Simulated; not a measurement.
**I(V) of Fe(100) / 3.5 Å vacuum / Fe(100)**

How does Fe(100) / 3.5 Å vacuum / Fe(100) conduct as the bias rises, and where does the voltage fall?

Program: an electronic-structure code. Level of theory: plane-wave DFT, PBE, PAW files, collinear spin; density and current solved under bias between two reservoirs (Landauer), atoms on ideal sites; PAW set soft_1. Results are calculated unless marked as measured.

## Step 1: Starting point

The cell holds 34 atoms: 34 Fe. Its edges and angles: a = 2.866 Å, b = 2.866 Å, c = 63.364 Å, α = 90.0°, β = 90.0°, γ = 90.0°. It derives from Fe. Regions: left lead, 17 atoms (17 Fe); right lead, 17 atoms (17 Fe). Vacuum lies along c.

## Step 2: Parallel moments

The density is solved on a 7×7 mesh with one point along the slab's normal, since vacuum closes the cell; the transmission takes a finer 18×18 mesh, because tunnelling weighs small parts of the zone. The current is taken at 300 K, and the energy step of 0.036 eV resolves that Fermi function; the density is filled with the wider smearing of 0.1 eV, which the coarser mesh needs. The outer part of each lead acts as a reservoir.

 

input.yaml

```yaml
crystal:
  lattice:
    - [2.8665, 0.0, 0.0]
    - [0.0, 2.8665, 0.0]
    - [0.0, 0.0, 63.364]
  atoms:
    - { symbol: Fe, position: [0.0, 0.0, 0.1104728237], spin: 3.0 }
    - { symbol: Fe, position: [0.5, 0.5, 0.1330921343], spin: 3.0 }
    - { symbol: Fe, position: [0.0, 0.0, 0.155711445], spin: 3.0 }
    - { symbol: Fe, position: [0.5, 0.5, 0.1783307556], spin: 3.0 }
    - { symbol: Fe, position: [0.0, 0.0, 0.2009500663], spin: 3.0 }
    - { symbol: Fe, position: [0.5, 0.5, 0.2235693769], spin: 3.0 }
    - { symbol: Fe, position: [0.0, 0.0, 0.2461886876], spin: 3.0 }
    - { symbol: Fe, position: [0.5, 0.5, 0.2688079982], spin: 3.0 }
    - { symbol: Fe, position: [0.0, 0.0, 0.2914273089], spin: 3.0 }
    - { symbol: Fe, position: [0.5, 0.5, 0.3140466195], spin: 3.0 }
    - { symbol: Fe, position: [0.0, 0.0, 0.3366659302], spin: 3.0 }
    - { symbol: Fe, position: [0.5, 0.5, 0.3592852408], spin: 3.0 }
    - { symbol: Fe, position: [0.0, 0.0, 0.3819045515], spin: 3.0 }
    - { symbol: Fe, position: [0.5, 0.5, 0.4045238621], spin: 3.0 }
    - { symbol: Fe, position: [0.0, 0.0, 0.4271431728], spin: 3.0 }
    - { symbol: Fe, position: [0.5, 0.5, 0.4497624834], spin: 3.0 }
    - { symbol: Fe, position: [0.0, 0.0, 0.4723817941], spin: 3.0 }
    - { symbol: Fe, position: [0.0, 0.0, 0.5276182059], spin: 3.0 }
    - { symbol: Fe, position: [0.5, 0.5, 0.5502375166], spin: 3.0 }
    - { symbol: Fe, position: [0.0, 0.0, 0.5728568272], spin: 3.0 }
    - { symbol: Fe, position: [0.5, 0.5, 0.5954761379], spin: 3.0 }
    - { symbol: Fe, position: [0.0, 0.0, 0.6180954485], spin: 3.0 }
    - { symbol: Fe, position: [0.5, 0.5, 0.6407147592], spin: 3.0 }
    - { symbol: Fe, position: [0.0, 0.0, 0.6633340698], spin: 3.0 }
    - { symbol: Fe, position: [0.5, 0.5, 0.6859533805], spin: 3.0 }
    - { symbol: Fe, position: [0.0, 0.0, 0.7085726911], spin: 3.0 }
    - { symbol: Fe, position: [0.5, 0.5, 0.7311920018], spin: 3.0 }
    - { symbol: Fe, position: [0.0, 0.0, 0.7538113124], spin: 3.0 }
    - { symbol: Fe, position: [0.5, 0.5, 0.7764306231], spin: 3.0 }
    - { symbol: Fe, position: [0.0, 0.0, 0.7990499337], spin: 3.0 }
    - { symbol: Fe, position: [0.5, 0.5, 0.8216692444], spin: 3.0 }
    - { symbol: Fe, position: [0.0, 0.0, 0.844288555], spin: 3.0 }
    - { symbol: Fe, position: [0.5, 0.5, 0.8669078657], spin: 3.0 }
    - { symbol: Fe, position: [0.0, 0.0, 0.8895271763], spin: 3.0 }
magnetization:
  spin_polarized: true
kpoints:
  mp_grid: { grid: [7, 7, 1] }
hamiltonian:
  xc: pbe
  pseudopotentials: { kind: paw, paw: { folder: soft_1 } }
scf:
  occupations: { method: fermi_dirac, width: 0.1 }
  max_iter: 80
output:
  current_voltage:
    leads: [[7, 9], [24, 26]]
    bias: [0.2, 0.5, 1.0]
    kmesh: [18, 18]
    de: 0.036
    electrode_ends: [16, 17]
  write_potential: true
  write_density: true
  volumetric_format: npy
```

Command:

```console
$ dft run input.yaml --threads 4 --pin off --max-ram 15360MiB --backend cpu --events-out ev --progress --plain --runs-dir out
```

Numbers of over 12 decimals in the logs are rounded to 6 here.

Output:

```text
Engine: dft, aarch64-unknown-linux-gnu
Pseudopotentials: kind: paw
Pseudopotential: Fe, paw, valence charge 16, recommended cutoff 420 eV (normal), soft_1/Fe.paw
Functional definition: PBE
  parameter kappa = 0.804
  parameter beta = 0.066725
  exchange = pbe_x(kappa = kappa, mu = beta*pi^2/3)
  correlation = pbe_c(beta = beta)
Crystal: 34 atoms, lattice volume = 520.651 Å³
Basis set: ecut = 420 eV, 10167 PW (Γ)
Bands: 388, of which v1, the nominal top of the filled ones, is band 272 counted from 1 (271 counted from 0)
Symmetry: 16 space group operations
Space group: P4/mmm (ITA 123), of the structure as read, at distance tolerance 8.0e-5 Å
Magnetic group: BNS 123.339 (UNI 999), of the structure as read, at distance tolerance 8.0e-5 Å
k-points: 10 of 49
Non-local potential: Fe, projectors of the file, l = 0: 3, l = 1: 2, l = 2: 3, l = 3: 1
PAW form: soft (Blöchl's): semilocal exchange-correlation on the pseudo side does not see the compensation charge
PAW one-centre angular grid: Fe, 590 points (default); XC on 64 Gauss nodes
Initial density: superposition of atomic densities (neutral atoms: chi_scale 0, normalization atom)
Starting moments: Σ|m| = 102 μB on 34 of 34 sites
Initial wavefunctions: pseudopotential atomic-orbital guess
Functional: x = pbe(κ = 0.804, μ = 0.219515), c = pbe(β = 0.066725)
SCF iter   1: F=—  HF=-152331.684891 eV  |F-HF|=—  |Δ(HF+E_count)|=         —  Δρ=8.20e-2 (↑8.20e-2 ↓5.38e-2)  dr2=1.29e2  dr2_m=1.31e1  M=80.485 μB ∫|m|=81.796 μB  β_m=0.30  ethr=3.10e-3  ⟨swp⟩=6.3  Hψ=30257  notcnv=0  defer=602
Mixer restart at iter 1: flushing history
preconditioner: auto → LDOS  [metal: Δε(μ)=0.016 eV  Ē_g=7.767 eV  σ=0.100 eV  W_gap=0.04  n_scr=186 (ndim 8)  ℏωp=26.8 eV  f_vac=0.192  D(μ)=28.37/eV (n_scr^D=286)]
spin=Collinear: LDOS preconditioning applied to the charge; magnetization (m = ρ↑ − ρ↓) channel mixes plain (no charge-response kernel on spin).
SCF iter   2: F=—  HF=-152313.226358 eV  |F-HF|=—  |Δ(HF+E_count)|=    1.85e1  Δρ=2.80e-2 (↑1.67e-2 ↓2.80e-2)  dr2=1.42e1  dr2_m=1.99e0  M=84.427 μB ∫|m|=86.664 μB  β_m=0.32  ethr=3.10e-3  ⟨swp⟩=3.2  Hψ=14661  notcnv=0  defer=1064
SCF iter   3: F=—  HF=-152322.468438 eV  |F-HF|=—  |Δ(HF+E_count)|=    9.24e0  Δρ=1.75e-2 (↑1.36e-2 ↓1.75e-2)  dr2=1.24e0  dr2_m=1.09e0  M=82.321 μB ∫|m|=85.023 μB  β_m=0.40  ethr=2.62e-3  ⟨swp⟩=2.9  Hψ=10037  notcnv=0  defer=1083
SCF iter   4: F=—  HF=-152328.859051 eV  |F-HF|=—  |Δ(HF+E_count)|=    6.39e0  Δρ=9.28e-3 (↑7.45e-3 ↓9.28e-3)  dr2=1.32e0  dr2_m=3.03e-1  M=81.227 μB ∫|m|=84.487 μB  β_m=0.70  ethr=2.28e-4  ⟨swp⟩=2.7  Hψ=12311  notcnv=0  defer=1085
SCF iter   5: F=—  HF=-152331.649922 eV  |F-HF|=—  |Δ(HF+E_count)|=    2.79e0  Δρ=5.79e-3 (↑5.79e-3 ↓3.87e-3)  dr2=4.46e-1  dr2_m=4.48e-2  M=81.081 μB ∫|m|=84.818 μB  β_m=0.61  ethr=2.28e-4  ⟨swp⟩=2.2  Hψ=10411  notcnv=0  defer=1086
SCF iter   6: F=—  HF=-152331.940589 eV  |F-HF|=—  |Δ(HF+E_count)|=   2.91e-1  Δρ=2.39e-3 (↑2.39e-3 ↓1.87e-3)  dr2=1.57e-1  dr2_m=2.68e-3  M=80.758 μB ∫|m|=84.642 μB  β_m=0.61  ethr=8.19e-5  ⟨swp⟩=2.0  Hψ=12467  notcnv=0  defer=1086
SCF iter   7: F=—  HF=-152331.985843 eV  |F-HF|=—  |Δ(HF+E_count)|=   4.53e-2  Δρ=9.76e-4 (↑9.76e-4 ↓6.40e-4)  dr2=1.84e-2  dr2_m=1.07e-3  M=80.443 μB ∫|m|=84.415 μB  β_m=0.57  ethr=2.89e-5  ⟨swp⟩=2.0  Hψ=11363  notcnv=0  defer=1086
SCF iter   8: F=—  HF=-152331.985255 eV  |F-HF|=—  |Δ(HF+E_count)|=   5.88e-4  Δρ=4.65e-4 (↑4.65e-4 ↓2.16e-4)  dr2=1.23e-3  dr2_m=3.17e-4  M=80.370 μB ∫|m|=84.369 μB  β_m=0.57  ethr=3.39e-6  ⟨swp⟩=2.0  Hψ=10588  notcnv=0  defer=1086
SCF iter   9: F=—  HF=-152331.985260 eV  |F-HF|=—  |Δ(HF+E_count)|=   5.49e-6  Δρ=1.93e-4 (↑1.93e-4 ↓1.39e-4)  dr2=1.92e-4  dr2_m=8.53e-5  M=80.379 μB ∫|m|=84.376 μB  β_m=0.57  ethr=2.27e-7  ⟨swp⟩=2.8  Hψ=12489  notcnv=0  defer=1086
SCF iter  10: F=—  HF=-152331.985256 eV  |F-HF|=—  |Δ(HF+E_count)|=   4.88e-6  Δρ=1.29e-4 (↑1.29e-4 ↓6.39e-5)  dr2=1.41e-4  dr2_m=3.10e-5  M=80.374 μB ∫|m|=84.371 μB  β_m=0.57  ethr=3.54e-8  ⟨swp⟩=2.9  Hψ=13137  notcnv=0  defer=1086
SCF iter  11: F=—  HF=-152331.985262 eV  |F-HF|=—  |Δ(HF+E_count)|=   6.37e-6  Δρ=4.31e-5 (↑4.31e-5 ↓1.75e-5)  dr2=1.61e-5  dr2_m=3.06e-6  M=80.374 μB ∫|m|=84.372 μB  β_m=0.61  ethr=2.59e-8  ⟨swp⟩=2.0  Hψ=9639  notcnv=0  defer=1086
SCF iter  12: F=—  HF=-152331.985263 eV  |F-HF|=—  |Δ(HF+E_count)|=   9.23e-7  Δρ=2.58e-5 (↑2.58e-5 ↓1.10e-5)  dr2=4.78e-6  dr2_m=7.18e-7  M=80.376 μB ∫|m|=84.373 μB  β_m=0.52  ethr=2.96e-9  ⟨swp⟩=2.2  Hψ=11530  notcnv=0  defer=1086
SCF iter  13: F=—  HF=-152331.985262 eV  |F-HF|=—  |Δ(HF+E_count)|=   7.55e-7  Δρ=9.43e-6 (↑9.43e-6 ↓5.81e-6)  dr2=8.07e-7  dr2_m=1.99e-7  M=80.375 μB ∫|m|=84.372 μB  β_m=0.51  ethr=8.79e-10  ⟨swp⟩=2.4  Hψ=11565  notcnv=0  defer=1086
SCF iter  14: F=—  HF=-152331.985262 eV  |F-HF|=—  |Δ(HF+E_count)|=   3.48e-8  Δρ=2.59e-6 (↑2.47e-6 ↓2.59e-6)  dr2=2.89e-8  dr2_m=2.28e-8  M=80.375 μB ∫|m|=84.372 μB  β_m=0.61  ethr=1.48e-10  ⟨swp⟩=2.5  Hψ=11530  notcnv=0  defer=1086
SCF iter  15: F=—  HF=-152331.985262 eV  |F-HF|=—  |Δ(HF+E_count)|=   4.99e-8  Δρ=2.27e-6 (↑1.68e-6 ↓2.27e-6)  dr2=4.53e-7  dr2_m=4.11e-9  M=80.375 μB ∫|m|=84.372 μB  β_m=0.60  ethr=5.30e-12  ⟨swp⟩=3.4  Hψ=15687  notcnv=0  defer=1086
SCF iter  16: F=-152331.985262 eV  HF=-152331.985262 eV  |F-HF|=2.22e-8  |Δ(HF+E_count)|=   1.16e-9  Δρ=9.31e-7 (↑9.31e-7 ↓8.66e-7)  dr2=2.60e-8  dr2_m=1.12e-9  M=80.375 μB ∫|m|=84.372 μB  ethr=5.30e-12  ⟨swp⟩=12.2  Hψ=44431  notcnv=0
SCF 1 converged in 16 iterations: F = -152331.985262 eV  dr2 = 2.60e-8
  greatest PAW one-centre occupation: 1.001 electrons in one spin orbital (limit 2), on the Fe atom at site 17 (counted from 0), in its partial waves of l = 1
bias +0 V, iteration  1: dr2 2.35e-1 eV, mean Fermi level 12.7573 eV
bias +0 V, iteration  2: dr2 1.20e-1 eV, mean Fermi level 12.7597 eV
bias +0 V, iteration  3: dr2 2.42e-3 eV, mean Fermi level 12.7558 eV
bias +0 V, iteration  4: dr2 4.31e-4 eV, mean Fermi level 12.7600 eV
bias +0 V, iteration  5: dr2 8.26e-4 eV, mean Fermi level 12.7595 eV
bias +0 V, iteration  6: dr2 2.79e-4 eV, mean Fermi level 12.7599 eV
bias +0 V, iteration  7: dr2 2.41e-4 eV, mean Fermi level 12.7592 eV
bias +0 V, iteration  8: dr2 1.97e-5 eV, mean Fermi level 12.7603 eV
bias +0 V, iteration  9: dr2 7.20e-5 eV, mean Fermi level 12.7601 eV
bias +0 V, iteration 10: dr2 1.87e-5 eV, mean Fermi level 12.7600 eV
bias +0 V, iteration 11: dr2 1.73e-6 eV, mean Fermi level 12.7600 eV
bias +0 V, iteration 12: dr2 7.11e-7 eV, mean Fermi level 12.7601 eV
bias +0 V, iteration 13: dr2 3.01e-7 eV, mean Fermi level 12.7600 eV
bias +0 V, iteration 14: dr2 3.83e-7 eV, mean Fermi level 12.7601 eV
bias +0 V, iteration 15: dr2 1.50e-7 eV, mean Fermi level 12.7600 eV
bias +0 V, iteration 16: dr2 3.03e-8 eV, mean Fermi level 12.7600 eV
bias +0.2 V, iteration  1: dr2 1.91e2 eV, mean Fermi level 12.7647 eV
bias +0.2 V, iteration  2: dr2 3.03e1 eV, mean Fermi level 12.7594 eV
bias +0.2 V, iteration  3: dr2 6.68e-2 eV, mean Fermi level 12.7583 eV
bias +0.2 V, iteration  4: dr2 3.23e-1 eV, mean Fermi level 12.7621 eV
bias +0.2 V, iteration  5: dr2 7.93e-2 eV, mean Fermi level 12.7534 eV
bias +0.2 V, iteration  6: dr2 3.86e-2 eV, mean Fermi level 12.7625 eV
bias +0.2 V, iteration  7: dr2 1.51e-1 eV, mean Fermi level 12.7572 eV
bias +0.2 V, iteration  8: dr2 1.78e-2 eV, mean Fermi level 12.7634 eV
bias +0.2 V, iteration  9: dr2 3.36e-3 eV, mean Fermi level 12.7605 eV
bias +0.2 V, iteration 10: dr2 1.18e-3 eV, mean Fermi level 12.7605 eV
bias +0.2 V, iteration 11: dr2 3.17e-4 eV, mean Fermi level 12.7604 eV
bias +0.2 V, iteration 12: dr2 2.75e-4 eV, mean Fermi level 12.7605 eV
bias +0.2 V, iteration 13: dr2 5.59e-5 eV, mean Fermi level 12.7605 eV
bias +0.2 V, iteration 14: dr2 5.13e-5 eV, mean Fermi level 12.7603 eV
bias +0.2 V, iteration 15: dr2 1.04e-5 eV, mean Fermi level 12.7603 eV
bias +0.2 V, iteration 16: dr2 2.77e-6 eV, mean Fermi level 12.7603 eV
bias +0.2 V, iteration 17: dr2 1.44e-6 eV, mean Fermi level 12.7603 eV
bias +0.2 V, iteration 18: dr2 6.88e-7 eV, mean Fermi level 12.7603 eV
bias +0.2 V, iteration 19: dr2 8.70e-8 eV, mean Fermi level 12.7603 eV
bias +0.5 V, iteration  1: dr2 4.97e1 eV, mean Fermi level 12.7629 eV
bias +0.5 V, iteration  2: dr2 1.50e1 eV, mean Fermi level 12.7601 eV
bias +0.5 V, iteration  3: dr2 5.91e-1 eV, mean Fermi level 12.7595 eV
bias +0.5 V, iteration  4: dr2 1.42e-2 eV, mean Fermi level 12.7637 eV
bias +0.5 V, iteration  5: dr2 1.85e-2 eV, mean Fermi level 12.7607 eV
bias +0.5 V, iteration  6: dr2 4.70e-2 eV, mean Fermi level 12.7629 eV
bias +0.5 V, iteration  7: dr2 1.95e-2 eV, mean Fermi level 12.7602 eV
bias +0.5 V, iteration  8: dr2 1.24e-3 eV, mean Fermi level 12.7606 eV
bias +0.5 V, iteration  9: dr2 1.12e-3 eV, mean Fermi level 12.7606 eV
bias +0.5 V, iteration 10: dr2 2.87e-4 eV, mean Fermi level 12.7611 eV
bias +0.5 V, iteration 11: dr2 2.25e-4 eV, mean Fermi level 12.7607 eV
bias +0.5 V, iteration 12: dr2 2.19e-4 eV, mean Fermi level 12.7607 eV
bias +0.5 V, iteration 13: dr2 9.18e-5 eV, mean Fermi level 12.7607 eV
bias +0.5 V, iteration 14: dr2 1.36e-5 eV, mean Fermi level 12.7608 eV
bias +0.5 V, iteration 15: dr2 5.09e-6 eV, mean Fermi level 12.7608 eV
bias +0.5 V, iteration 16: dr2 4.57e-7 eV, mean Fermi level 12.7608 eV
bias +0.5 V, iteration 17: dr2 1.09e-6 eV, mean Fermi level 12.7608 eV
bias +0.5 V, iteration 18: dr2 5.05e-7 eV, mean Fermi level 12.7608 eV
bias +0.5 V, iteration 19: dr2 5.43e-7 eV, mean Fermi level 12.7608 eV
bias +0.5 V, iteration 20: dr2 4.79e-7 eV, mean Fermi level 12.7608 eV
bias +0.5 V, iteration 21: dr2 1.44e-7 eV, mean Fermi level 12.7608 eV
bias +0.5 V, iteration 22: dr2 1.60e-8 eV, mean Fermi level 12.7608 eV
bias +1 V, iteration  1: dr2 4.69e-1 eV, mean Fermi level 12.7614 eV
bias +1 V, iteration  2: dr2 3.38e-1 eV, mean Fermi level 12.7611 eV
bias +1 V, iteration  3: dr2 7.33e-2 eV, mean Fermi level 12.7611 eV
bias +1 V, iteration  4: dr2 2.40e-2 eV, mean Fermi level 12.7606 eV
bias +1 V, iteration  5: dr2 2.50e-2 eV, mean Fermi level 12.7619 eV
bias +1 V, iteration  6: dr2 5.12e-3 eV, mean Fermi level 12.7618 eV
bias +1 V, iteration  7: dr2 1.85e-2 eV, mean Fermi level 12.7601 eV
bias +1 V, iteration  8: dr2 4.91e-3 eV, mean Fermi level 12.7622 eV
bias +1 V, iteration  9: dr2 7.03e-4 eV, mean Fermi level 12.7612 eV
bias +1 V, iteration 10: dr2 1.90e-4 eV, mean Fermi level 12.7615 eV
bias +1 V, iteration 11: dr2 9.09e-5 eV, mean Fermi level 12.7616 eV
bias +1 V, iteration 12: dr2 1.56e-4 eV, mean Fermi level 12.7616 eV
bias +1 V, iteration 13: dr2 2.28e-5 eV, mean Fermi level 12.7615 eV
bias +1 V, iteration 14: dr2 5.66e-6 eV, mean Fermi level 12.7615 eV
bias +1 V, iteration 15: dr2 9.14e-6 eV, mean Fermi level 12.7615 eV
bias +1 V, iteration 16: dr2 3.04e-6 eV, mean Fermi level 12.7615 eV
bias +1 V, iteration 17: dr2 5.40e-7 eV, mean Fermi level 12.7615 eV
bias +1 V, iteration 18: dr2 7.48e-7 eV, mean Fermi level 12.7615 eV
bias +1 V, iteration 19: dr2 1.10e-7 eV, mean Fermi level 12.7615 eV
bias +1 V, iteration 20: dr2 5.08e-8 eV, mean Fermi level 12.7615 eV
transmission: 319 of 3190 steps passed
transmission: 638 of 3190 steps passed
[...]
transmission: 3410 of 3410 steps passed
WARN: The output density's exchange-correlation potential varies sharply where the density is thin. Do not read a vacuum level from v_tot or v_xc, or from such a field of the output density. On a cell that repeats whose density bears no net charge and no dipole along the vacuum's axis use v_es (v_loc + v_h of the components); under efield.dipole_correction with no amplitude use v_es + v_field, which holds any externa [...]
SCF converged after 16 iterations
Magnetization: 80.3755 μB (312.1877 up, 231.8123 down)
Absolute magnetization: 84.3759 μB (∫|ρ↑−ρ↓|, with the PAW one-centre terms)
Spin contamination: 1.4250 ħ² per cell (⟨S²⟩ above its minimum at these occupations)
Per-site moments (μB) at R_I (Å): [(2.983677, 1.024015), (2.415795, 1.024015), (2.413321, 1.024015), (2.292932, 1.024015), (2.296149, 1.024015), (2.275989, 1.024015), (2.279170, 1.024015), (2.272176, 1.024015), (2.274107, 1.024015), (2.272996, 1.024015), (2.275870, 1.024015), (2.280704, 1.024015), (2.286084, 1.024015), (2.299292, 1.024015), (2.383039, 1.024015), (2.414027, 1.024015), (2.984970, 1.024016), (2.984970,  [...]
Free energy (F): -152331.985262 eV
Harris-Foulkes:  -152331.985262 eV  (|F-HF|=2.22e-8)
Internal energy: -152330.833537 eV  (E = F + TS)
E sigma→0 (E₀):  -152331.409400 eV
Entropy (-TS):   -1.151725 eV (-33.874 meV/atom)
Fermi energy:    12.754077 eV
--- Per-component energies (eV) ---
  E_band       = -10312.344734
  E_kinetic    = 11190.268849
  E_local      = -1244173.854349  (includes V_loc(G=0)·N_el)
  E_nonlocal   = 9860.842088
  E_hartree    = 614341.490612
  E_xc         = -3741.221725
  E_vxc        = -4804.229883  (∫ρ·V_xc dr)
  E_paw        = -46993.547142  (= ΣΔE_a)
  E_vpaw       = -11068.331776  (= ΣTr[D̂ρ^β])
  E_aug_tail   = -0.036233  (compensation charges beyond the density's cutoff)
  E_ewald      = 507185.224361
  E_smearing   = -1.151725  (= −TS)
  E_closure    = -0.000000  (closes the sum)
  Σ components = -152331.985262   (vs F -152331.985262, Δ=0.00e0)
--- Band table (eV; the first three rows and the last of 20) ---
  k-point 0 ↑: bands = [... 268 lower, 11.5492, 11.5492, 11.5493, 11.5494, 11.6438, 11.6438, 11.6871, 11.6903, ... 112 higher]
  k-point 1 ↑: bands = [... 268 lower, 11.5092, 11.5132, 11.5214, 11.5554, 11.6157, 11.6253, 11.6955, 11.6998, ... 112 higher]
  k-point 2 ↑: bands = [... 268 lower, 11.5454, 11.5485, 11.5518, 11.5573, 11.5582, 11.5821, 11.6112, 11.6124, ... 112 higher]
  k-point 9 ↓: bands = [... 268 lower, 14.6877, 14.6878, 14.6970, 14.7038, 14.7065, 14.7160, 14.7177, 14.7185, ... 112 higher]
--- Current–voltage curve ---
  leads      : [7, 9] from 7.00 to 29.93 and [24, 26] from 33.43 to 56.36 Å, reservoirs outside 21.59 and 41.77
  electrodes : end at 29.93 and 33.43 Å
  density    : 408 bands, filled at a thermal energy of 1.000e-1 eV; current at 300 K
  bias (V)   current (A)   every other point   every other energy   edges, levels   drop (V)   electrons moved   misfit (meV)   iterations
        +0      0.0000e0            0.0000e0             0.0000e0        0.0000e0     +0.000            0.00e0           41.3   16
      +0.2     4.1143e-6           4.3086e-6            4.1220e-6       2.3835e-8     +0.176           1.55e-3           42.7   19
      +0.5     1.0279e-5           1.0237e-5            1.0281e-5       7.1317e-8     +0.440           4.61e-3           44.2   22
        +1     2.0219e-5           1.9616e-5            2.0201e-5       4.9983e-7     +0.875           8.85e-3           45.3   20
  At 0 V the conductance is 2.1482e-5 S, 2.6144e14 S/m².
```

Elapsed: 69 min, on 4 threads of Arm Neoverse V2, shared host; peak memory 7.5 GiB; 4.4 h of CPU time.

Numbers from this step:

- free energy: -152331.9853 eV
- energy at zero smearing: -152331.4094 eV
- Fermi energy: 12.75 eV
- magnetization: 80.38 μB
- absolute magnetization: 84.38 μB
- conductance at 0 V: 2.61e14 S/m²
- conductance at 0 V per cell: 0.2773 G₀
- current at 0.2 V: 4.11e-6 A
- voltage drop at 0.2 V: 0.1758 V
- current at 0.5 V: 1.03e-5 A
- voltage drop at 0.5 V: 0.4402 V
- current at 1 V: 2.02e-5 A
- voltage drop at 1 V: 0.8748 V
- cell area: 8.217 Å²
- I/V at the lowest positive bias, per cell: 0.2655 G₀

Cell area 8.217 Å². Current through one cell against bias:

```csv
bias (V),I (μA),current ampere up (μA),current_ampere down (μA)
0.000,0,0,0
0.200,4.11,3.56,0.553
0.500,10.3,8.78,1.50
1.000,20.2,16.9,3.28
```

Curves for up to five of the biases; the window between the two Fermi levels is ±V/2. The transmission per spin, zone mean, spin up by energy, zero at the mean Fermi level; read off at these points:

```csv
energy (eV),0 V,0.2 V,0.5 V,1 V
-0.792,-,-,-,0.193
-0.720,-,-,-,0.168
-0.648,-,-,-,0.194
-0.612,-,-,-,0.251
-0.540,-,-,0.355,0.330
-0.468,-,-,0.372,0.325
-0.396,-,-,0.394,0.385
-0.360,-,0.392,0.387,0.362
-0.288,0.435,0.406,0.393,0.371
-0.252,0.468,0.417,0.400,0.379
-0.216,0.453,0.421,0.400,0.390
-0.144,0.434,0.450,0.424,0.411
-0.108,0.448,0.451,0.435,0.418
-0.036,0.457,0.449,0.471,0.429
0.000,0.461,0.461,0.469,0.435
0.036,0.467,0.465,0.467,0.448
0.108,0.476,0.471,0.475,0.471
0.144,0.478,0.483,0.477,0.468
0.216,0.524,0.494,0.494,0.494
0.288,0.533,0.491,0.504,0.499
0.360,-,0.549,0.518,0.509
0.396,-,-,0.510,0.515
0.468,-,-,0.560,0.531
0.540,-,-,0.586,0.542
0.612,-,-,-,0.551
0.648,-,-,-,0.575
0.720,-,-,-,0.600
0.792,-,-,-,0.604
```

Curves for up to five of the biases; the window between the two Fermi levels is ±V/2. The transmission per spin, zone mean, spin down by energy, zero at the mean Fermi level; read off at these points:

```csv
energy (eV),0 V,0.2 V,0.5 V,1 V
-0.792,-,-,-,0.123
-0.684,-,-,-,0.136
-0.576,-,-,-,0.156
-0.468,-,-,0.235,0.105
-0.324,-,0.241,0.158,0.0696
-0.252,0.259,0.216,0.105,0.0897
-0.216,0.235,0.188,0.102,0.0932
-0.108,0.134,0.106,0.126,0.0796
0.000,0.0998,0.0752,0.0705,0.114
0.108,0.0375,0.0520,0.0439,0.104
0.216,0.0898,0.0656,0.0421,0.0798
0.324,-,0.0805,0.0364,0.0796
0.468,-,-,0.0676,0.0673
0.576,-,-,-,0.0651
0.684,-,-,-,0.0892
0.792,-,-,-,0.0572
```

[end of part 1 of 2]

[Logs are printed without paths, hosts, clocks, repeated set-up lines and the standing remarks that a program may print on its own settings, such as how far it seeks lower states.]

[Hosts, paths, dates, database ids (printed as entryN), source tags and the programs' standing remarks are cut or masked in the printed files.]
